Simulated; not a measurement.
## GaS/GaS (GaSe type bilayer): converging the G0W0 gap

Wanted: a G0W0 gap for GaS/GaS (GaSe type bilayer) that is converged in bands and cutoff, or an estimate of the limit.

Main program and level: unnamed code; G0W0 on PBE, plane waves, PAW; PAW set soft_1.

### 1. Set-up

The cell holds 8 atoms: 4 Ga and 4 S. Cell: a = 3.591 Å, b = 3.591 Å, c = 49.100 Å, α = 90.0°, β = 90.0°, γ = 120.0°. Regions: layer 1 (GaS), 4 atoms (2 Ga and 2 S); layer 2 (GaS), 4 atoms (2 Ga and 2 S). Vacuum lies along c.

The structure was relaxed with PBE-D3(BJ). The runs that relaxed it are not among those shown. The Coulomb interaction is cut off across the vacuum.

### 2. 204 empty bands, screening to 30 eV

Now the one-shot GW correction: screening in the RPA, then the self-energy of the levels asked for. This step takes PAW set soft_1 files.

Contents of input.yaml:

```yaml
crystal:
  lattice:
    - [3.5909812061, 0.0, 0.0]
    - [-1.795490603, 3.109880949, 0.0]
    - [0.0, 0.0, 49.1]
  atoms:
    - { symbol: Ga, position: [0.3333333333, 0.6666666667, 0.4404064274] }
    - { symbol: Ga, position: [0.3333333333, 0.6666666667, 0.3905247651] }
    - { symbol: S, position: [0.6666666667, 0.3333333333, 0.4626274404] }
    - { symbol: S, position: [0.6666666667, 0.3333333333, 0.3682742222] }
    - { symbol: Ga, position: [0.0, 0.0, 0.6094752349] }
    - { symbol: Ga, position: [0.0, 0.0, 0.5595935726] }
    - { symbol: S, position: [0.6666666667, 0.3333333333, 0.6317257778] }
    - { symbol: S, position: [0.6666666667, 0.3333333333, 0.5373725596] }
  periodic: [true, true, false]
kpoints:
  mp_grid: { grid: [6, 6, 1] }
hamiltonian:
  xc: pbe
  pseudopotentials: { kind: paw, paw: { folder: soft_1 } }
scf:
  occupations: { method: fixed }
gw:
  n_empty_bands: 204
  ecut_chi: 30
  qp_bands: [v2, c2]
  qp_kpoints: band_edges
  screening: { model: contour_deformation }
```

Started as:

```sh
$ dft run input.yaml --threads 4 --pin off --max-ram 17510MiB --backend cpu --events-out ev --progress --plain --runs-dir out
```

Numbers of over 12 decimals in the logs are rounded to 6 here.

The program printed:

```text
Engine: dft, aarch64-unknown-linux-gnu
Pseudopotentials: kind: paw
Pseudopotential: Ga, paw, valence charge 13, recommended cutoff 420 eV (normal), soft_1/Ga.paw
Pseudopotential: S, paw, valence charge 6, recommended cutoff 420 eV (normal), soft_1/S.paw
Functional definition: PBE
  parameter kappa = 0.804
  parameter beta = 0.066725
  exchange = pbe_x(kappa = kappa, mu = beta*pi^2/3)
  correlation = pbe_c(beta = beta)
Crystal: 8 atoms, lattice volume = 548.325 Å³
Basis set: ecut = 420 eV, 10533 PW (Γ)
Bands: 46, of which v1, the nominal top of the filled ones, is band 38 counted from 1 (37 counted from 0)
Symmetry: 12 space group operations
Space group: P-3m1 (ITA 164), of the structure as read, at distance tolerance 8.2e-5 Å
k-points: 7 of 36
Non-local potential: Ga, projectors of the file, l = 0: 2, l = 1: 2, l = 2: 3, l = 3: 1
Non-local potential: S, projectors of the file, l = 0: 2, l = 1: 2, l = 2: 1
PAW form: soft (Blöchl's): semilocal exchange-correlation on the pseudo side does not see the compensation charge
PAW one-centre angular grid: Ga, 590 points (default); XC on 64 Gauss nodes
PAW one-centre angular grid: S, 110 points (default); XC on 64 Gauss nodes
Initial density: superposition of atomic densities (neutral atoms: chi_scale 0, normalization atom)
Initial wavefunctions: pseudopotential atomic-orbital guess
Functional: x = pbe(κ = 0.804, μ = 0.219515), c = pbe(β = 0.066725)
SCF iter   1: F=—  HF=-18746.427304 eV  |F-HF|=—  |Δ(HF+E_count)|=         —  Δρ=2.46e-2  dr2=3.79e0  ethr=3.10e-3  ⟨swp⟩=7.0  Hψ=1479  notcnv=0  defer=39
preconditioner: auto → Resta (q_TF=auto, 1.963 Å⁻¹)  ε∞=2.0  [insulator: Δε(μ)=2.436 eV  Ē_g=13.827 eV  n_scr=30 (ndim 8)  ℏωp=13.8 eV  f_vac=0.661  ε∞_Penn≈2.0  vacuum switching on, ρ_ref=1.4e-2 e/Å³]
SCF iter   2: F=—  HF=-18745.614129 eV  |F-HF|=—  |Δ(HF+E_count)|=   8.13e-1  Δρ=1.30e-2  dr2=7.65e-1  ethr=3.10e-3  ⟨swp⟩=4.6  Hψ=798  notcnv=0  defer=39
SCF iter   3: F=—  HF=-18745.558485 eV  |F-HF|=—  |Δ(HF+E_count)|=   5.56e-2  Δρ=5.75e-3  dr2=1.75e-1  ethr=1.01e-3  ⟨swp⟩=4.3  Hψ=631  notcnv=0  defer=42
SCF iter   4: F=—  HF=-18745.546079 eV  |F-HF|=—  |Δ(HF+E_count)|=   1.24e-2  Δρ=1.52e-3  dr2=8.77e-3  ethr=2.31e-4  ⟨swp⟩=3.7  Hψ=738  notcnv=0  defer=42
SCF iter   5: F=—  HF=-18745.546952 eV  |F-HF|=—  |Δ(HF+E_count)|=   8.73e-4  Δρ=2.82e-4  dr2=2.74e-4  ethr=1.15e-5  ⟨swp⟩=3.1  Hψ=748  notcnv=0  defer=42
SCF iter   6: F=—  HF=-18745.546921 eV  |F-HF|=—  |Δ(HF+E_count)|=   3.17e-5  Δρ=1.18e-4  dr2=7.11e-5  ethr=3.61e-7  ⟨swp⟩=2.7  Hψ=682  notcnv=0  defer=42
SCF iter   7: F=—  HF=-18745.546969 eV  |F-HF|=—  |Δ(HF+E_count)|=   4.86e-5  Δρ=4.23e-5  dr2=1.33e-5  ethr=9.36e-8  ⟨swp⟩=2.7  Hψ=663  notcnv=0  defer=42
SCF iter   8: F=—  HF=-18745.546982 eV  |F-HF|=—  |Δ(HF+E_count)|=   1.28e-5  Δρ=2.65e-5  dr2=3.88e-5  ethr=1.75e-8  ⟨swp⟩=2.9  Hψ=653  notcnv=0  defer=42  recentre
SCF iter   9: F=—  HF=-18745.546978 eV  |F-HF|=—  |Δ(HF+E_count)|=   4.31e-6  Δρ=5.79e-6  dr2=4.92e-7  ethr=1.75e-8  ⟨swp⟩=2.7  Hψ=411  notcnv=0  defer=42
SCF iter  10: F=-18745.546978 eV  HF=-18745.546978 eV  |F-HF|=2.64e-9  |Δ(HF+E_count)|=   1.22e-7  Δρ=1.35e-6  dr2=8.97e-9  ethr=1.32e-10  ⟨swp⟩=21.0  Hψ=1914  notcnv=0
SCF 1 converged in 10 iterations: F = -18745.546978 eV  dr2 = 8.97e-9
  greatest PAW one-centre occupation: 0.995 electrons in one spin orbital (limit 2), on the Ga atom at site 4 (counted from 0), in its partial waves of l = 2
NSCF: frozen V_eff on 7 k-points
G₀W₀ screening: q 1/7
[... further progress lines ...]
SCF converged after 10 iterations
Free energy (F): -18745.546978 eV
Harris-Foulkes:  -18745.546978 eV  (|F-HF|=2.64e-9)
Internal energy: -18745.546978 eV  (E = F + TS)
E sigma→0 (E₀):  -18745.546978 eV
Fermi energy:    -6.051060 eV
--- Per-component energies (eV) ---
  E_band       = -1218.491221
  E_kinetic    = 867.665943
  E_local      = -340609.096867  (includes V_loc(G=0)·N_el)
  E_nonlocal   = -233.471135
  E_hartree    = 170488.056991
  E_xc         = -607.490880
  E_vxc        = -552.668437  (∫ρ·V_xc dr)
  E_paw        = -10400.441959  (= ΣΔE_a)
  E_vpaw       = -1667.039265  (= ΣTr[D̂ρ^β])
  E_aug_tail   = -0.000837  (compensation charges beyond the density's cutoff)
  E_ewald      = 161749.231766
  E_smearing   = -0.000000  (= −TS)
  E_closure    = -0.000000  (closes the sum)
  Σ components = -18745.546978   (vs F -18745.546978, Δ=0.00e0)
--- Band table (eV; the first three rows and the last of 7) ---
  k-point 0: bands = [... 34 lower, -6.9800, -6.9800, -6.6124, -6.1024, -3.7568, -3.5081, -2.6288, -2.5740, ... 4 higher]
  k-point 1: bands = [... 34 lower, -7.3543, -7.3308, -6.4560, -6.0511, -2.7803, -2.6332, -2.3795, -2.3203, ... 4 higher]
  k-point 2: bands = [... 34 lower, -7.9339, -7.9083, -6.8035, -6.5836, -3.5809, -3.4280, -3.0471, -3.0213, ... 4 higher]
  k-point 6: bands = [... 34 lower, -7.9622, -7.6261, -7.6261, -7.6225, -3.5348, -3.5348, -2.3817, -2.3817, ... 4 higher]
  ° read free of the cell's end (the report's vacuum.weakly_bound_levels)
--- G₀W₀: contour deformation, 5 samples at zero and on the imaginary axis and 2 off it, 36 q-points, 204 empty bands' worth ---
  eigenvalues of the whole cell's RPA ε∞ on this k-mesh (on a slab, of 1 + 4πα/V) = 1.2525, 2.8778, 2.8778; static W/v taken at q = 0 is 0.476028
  gw.qp_kpoints: band_edges: 7 of 7 stored k-points solved, in 2 passes; an edge of the gap read off the rows below is read off those points alone
    ik  band        ε_KS         Σx   Σc(E_QP)       V_xc       Z   E_QP_lin       E_QP  E_QP is
     0    37     -6.6124   -16.1984     2.0216   -13.7646  0.7669    -7.0274    -7.0245  root
     0    38     -6.1024   -16.7661     1.9096   -14.6000  0.7716    -6.3598    -6.3589  root
     0    39     -3.7568   -10.0703    -3.1328   -14.3010  0.7960    -2.6418    -2.6590  root
     0    40     -3.5081   -10.3371    -3.1926   -14.7290  0.7916    -2.2866    -2.3089  root
     1    37     -6.4560   -16.4717     2.0371   -14.0886  0.7686    -6.8039    -6.8020  root
     1    38     -6.0511   -16.9968     1.9646   -14.8005  0.7720    -6.2835    -6.2827  root
     1    39     -2.7803   -10.4794    -3.2764   -15.0388  0.7842    -1.4677    -1.4974  root
     1    40     -2.6332   -10.5174    -3.3302   -15.1821  0.7817    -1.2643    -1.2987  root
     2    37     -6.8035   -16.6360     2.0998   -14.2214  0.7662    -7.1200    -7.1183  root
     2    38     -6.5836   -16.7873     2.0239   -14.5042  0.7691    -6.8439    -6.8428  root
     2    39     -3.5809    -7.5905    -3.1801   -11.5053  0.7951    -2.8383    -2.8462  root
     2    40     -3.4280    -7.9009    -3.1875   -11.8820  0.7919    -2.6247    -2.6343  root
     3    37     -7.4867   -16.0484     2.1486   -13.5096  0.7617    -7.8797    -7.8768  root
     3    38     -7.4225   -16.0199     2.1248   -13.5131  0.7627    -7.8073    -7.8046  root
     3    39     -3.8132    -8.2058    -3.0690   -11.9603  0.7937    -3.1212    -3.1277  root
     3    40     -3.6769    -8.5541    -3.0488   -12.3800  0.7910    -2.8909    -2.8997  root
     4    37     -6.5565   -16.7574     2.0813   -14.3749  0.7680    -6.8591    -6.8577  root
     4    38     -6.2774   -17.0935     2.0272   -14.8388  0.7707    -6.5056    -6.5049  root
     4    39     -2.5508    -8.1288    -3.3090   -12.3117  0.7843    -1.6628    -1.6771  root
     4    40     -2.4848    -8.2788    -3.3383   -12.5201  0.7820    -1.5658    -1.5818  root
     5    37     -7.2339   -16.3488     2.1413   -13.8615  0.7643    -7.5821    -7.5800  root
     5    38     -7.1057   -16.5003     2.1237   -14.0594  0.7658    -7.4246    -7.4229  root
     5    39     -3.2051    -8.1899    -3.1110   -11.9968  0.7871    -2.5016    -2.5092  root
     5    40     -3.1361    -8.3395    -3.1001   -12.1587  0.7859    -2.4089    -2.4171  root
     6    37     -7.6261   -15.8814     2.0899   -13.4343  0.7676    -7.9856    -7.9833  root
     6    38     -7.6225   -18.1349     2.8850   -14.9204  0.7435    -7.9545    -7.9521  root
     6    39     -3.5348    -7.3592    -3.0865   -11.0449  0.7908    -2.9303    -2.9355  root
     6    40     -3.5348    -7.3592    -3.0865   -11.0449  0.7908    -2.9303    -2.9355  root
```

It took 3.3 min on 4 threads of Arm Neoverse N1, shared host; peak memory 1.9 GiB.

Numbers from this step:

```yaml
bands_summed: 242
plane_waves_in_the_screening_matrix: 229
q_points_in_the_mesh: 36
g0w0_gap_on_the_mesh: 3.155 eV
k_of_the_valence_top: 0, 0.1667, 0
k_of_the_conduction_bottom: 0, -0.5, 0
starting_gap_on_the_mesh: 2.238 eV
z_at_the_valence_top: 0.7720
z_at_the_conduction_bottom: 0.7937
least_direct_g0w0_gap_on_the_computed_points: 3.700 eV
```

The gap on the mesh goes from 2.24 eV to 3.15 eV, a correction of +0.92 eV. Between the two edge states, bare exchange in place of the xc potential would open the gap by 5.95 eV, and correlation takes back 5.03 eV.

### 3. 507 empty bands, screening to 55 eV

Bands and screening cutoff are moved together, since each hides the error of the other.

input.yaml: that of step 2 with these lines changed.

```diff
@@ -22,5 +22,6 @@
   occupations: { method: fixed }
+  convergence: { dr2_threshold: 1.0e-10 }
 gw:
-  n_empty_bands: 204
-  ecut_chi: 30
+  n_empty_bands: 507
+  ecut_chi: 55.0
   qp_bands: [v2, c2]
```

The program printed:

```text
[...]
Crystal: 8 atoms, lattice volume = 548.325 Å³
Basis set: ecut = 420 eV, 10533 PW (Γ)
Bands: 46, of which v1, the nominal top of the filled ones, is band 38 counted from 1 (37 counted from 0)
[... 1 set-up line as in the run before ...]
[...]
k-points: 7 of 36
[...]
SCF iter   1: F=—  HF=-18746.427304 eV  |F-HF|=—  |Δ(HF+E_count)|=         —  Δρ=2.46e-2  dr2=3.79e0  ethr=3.10e-3  ⟨swp⟩=7.0  Hψ=1479  notcnv=0  defer=39
[...]
SCF iter  13: F=-18745.546978 eV  HF=-18745.546978 eV  |F-HF|=1.82e-10  |Δ(HF+E_count)|=  1.96e-10  Δρ=5.41e-8  dr2=1.82e-11  ethr=1.00e-12  ⟨swp⟩=3.6  Hψ=967  notcnv=0
SCF 1 converged in 13 iterations: F = -18745.546978 eV  dr2 = 1.82e-11
[...]
NSCF: frozen V_eff on 7 k-points
G₀W₀ screening: q 1/7
[... further progress lines ...]
SCF converged after 13 iterations
Free energy (F): -18745.546978 eV
[...]
Internal energy: -18745.546978 eV  (E = F + TS)
E sigma→0 (E₀):  -18745.546978 eV
Fermi energy:    -6.051063 eV
[...]
--- Band table (eV; the first three rows and the last of 7) ---
  k-point 0: bands = [... 34 lower, -6.9800, -6.9800, -6.6124, -6.1024, -3.7568, -3.5081, -2.6288, -2.5740, ... 4 higher]
  k-point 1: bands = [... 34 lower, -7.3543, -7.3309, -6.4560, -6.0511, -2.7803, -2.6332, -2.3795, -2.3203, ... 4 higher]
  k-point 2: bands = [... 34 lower, -7.9339, -7.9083, -6.8035, -6.5836, -3.5809, -3.4279, -3.0471, -3.0213, ... 4 higher]
  k-point 6: bands = [... 34 lower, -7.9622, -7.6261, -7.6261, -7.6225, -3.5347, -3.5347, -2.3817, -2.3817, ... 4 higher]
  ° read free of the cell's end (the report's vacuum.weakly_bound_levels)
[...]
bands read: the sum over 545 bands ends inside a degenerate multiplet in 1 slot, whose members it reads at an even weight; the widest, k=0: bands 545 to 546 (counted from 1) at 1/2 each
[...]
0    37     -6.6124   -16.1984     1.7943   -13.7646  0.7606    -7.2590    -7.2518  root
     0    38     -6.1024   -16.7661     1.6511   -14.6000  0.7642    -6.6213    -6.6175  root
     0    39     -3.7568   -10.0703    -3.3682   -14.3010  0.7889    -2.8845    -2.8943  root
     0    40     -3.5081   -10.3371    -3.4518   -14.7290  0.7841    -2.5554    -2.5681  root
     1    37     -6.4560   -16.4717     1.7800   -14.0886  0.7621    -7.0651    -7.0591  root
     1    38     -6.0511   -16.9968     1.6846   -14.8005  0.7645    -6.5665    -6.5627  root
     1    39     -2.7803   -10.4794    -3.5696   -15.0387  0.7769    -1.7745    -1.7906  root
     1    40     -2.6332   -10.5174    -3.6346   -15.1821  0.7743    -1.5845    -1.6032  root
[...]
6    37     -7.6261   -15.8814     1.7959   -13.4343  0.7626    -8.2851    -8.2773  root
     6    38     -7.6225   -18.1349     2.6462   -14.9204  0.7369    -8.1984    -8.1909  root
     6    39     -3.5347    -7.3592    -3.2510   -11.0448  0.7883    -3.0974    -3.1001  root
     6    40     -3.5347    -7.3592    -3.2510   -11.0448  0.7883    -3.0974    -3.1001  root
```

Elapsed: 12 min, on 4 threads; peak memory 4.4 GiB; 45 min of CPU time.

This step gave:

| Item | Value |
| --- | --- |
| bands summed | 545 |
| plane waves in the screening matrix | 503 |
| q-points in the mesh | 36 |
| G0W0 gap on the mesh | 3.253 eV |
| k of the valence top | 0, 0.1667, 0 |
| k of the conduction bottom | 0, -0.5, 0 |
| starting gap on the mesh | 2.238 eV |
| Z at the valence top | 0.7645 |
| Z at the conduction bottom | 0.7900 |
| least direct G0W0 gap on the computed points | 3.723 eV |

Against the run with 6×6×1 mesh, 204 empty bands, screening to 30 eV, PAW set soft_1 files, the gap moves by +0.10 eV.

### 4. Convergence and cost

Times are wall times on 4 threads of Arm Neoverse N1, shared host, good to a factor of about two.

```
 mesh           files            frequency  bands summed  cutoff (eV)  start (eV)  G0W0 (eV)     time  host memory (GiB)
6×6×1  PAW set soft_1  contour deformation           242           30       2.238      3.155  3.3 min                1.9
6×6×1  PAW set soft_1  contour deformation           545           55       2.238      3.253   12 min                4.4
```

How the two edges are built up, in eV (the quasiparticle level is the starting level plus Σx plus Σc less Vxc):

```
      run               edge  start      Σx     Σc     Vxc     Z     QP
242 bands        valence top  -6.05  -17.00   1.96  -14.80  0.77  -6.28
242 bands  conduction bottom  -3.81   -8.21  -3.07  -11.96  0.79  -3.13
545 bands        valence top  -6.05  -17.00   1.68  -14.80  0.76  -6.56
545 bands  conduction bottom  -3.81   -8.21  -3.25  -11.96  0.79  -3.31
```

### 5. Results

| Quantity | Value |
| --- | --- |
| 242 bands, 30 eV | 3.155 eV |
| 545 bands, 55 eV | 3.253 eV |
| estimated limit in bands and cutoff | 3.33 eV |
| mesh and start | 6×6×1, PBE |

What this shows: A line in one over the bands through the two rungs gives 3.33 eV, +0.08 eV from the top rung; with two points alone it is an unchecked estimate. The rungs stand 0.18 eV (242 bands) and 0.08 eV (545 bands) from it. From 242 to 545 bands the gap moves by +0.10 eV while the time grows 3.5-fold. Σc changes by −0.28 eV at the valence top and −0.18 eV at the conduction bottom, so the levels themselves move more than the gap between them. The mesh in the plane is coarse for a sheet; gap and any exciton binding can still move on denser ones. The many-body steps are scalar-relativistic: spin-orbit coupling is not in them.

[Paths, hosts, dates, memory and timing lines, banners, echoed tables and standing remarks are left out of the program output.]

[Logs are printed without paths, hosts, clocks, repeated set-up lines and the standing remarks that a program may print on its own settings, such as how far it seeks lower states.]

[Runs of the session that timed out or met a known fault of the program may be left out.]

[Cells called generated may have been cut or substituted from an entry of the Crystallography Open Database or the Materials Project.]

[Hosts, paths, dates, database ids (printed as entryN), source tags and the programs' standing remarks are cut or masked in the printed files.]
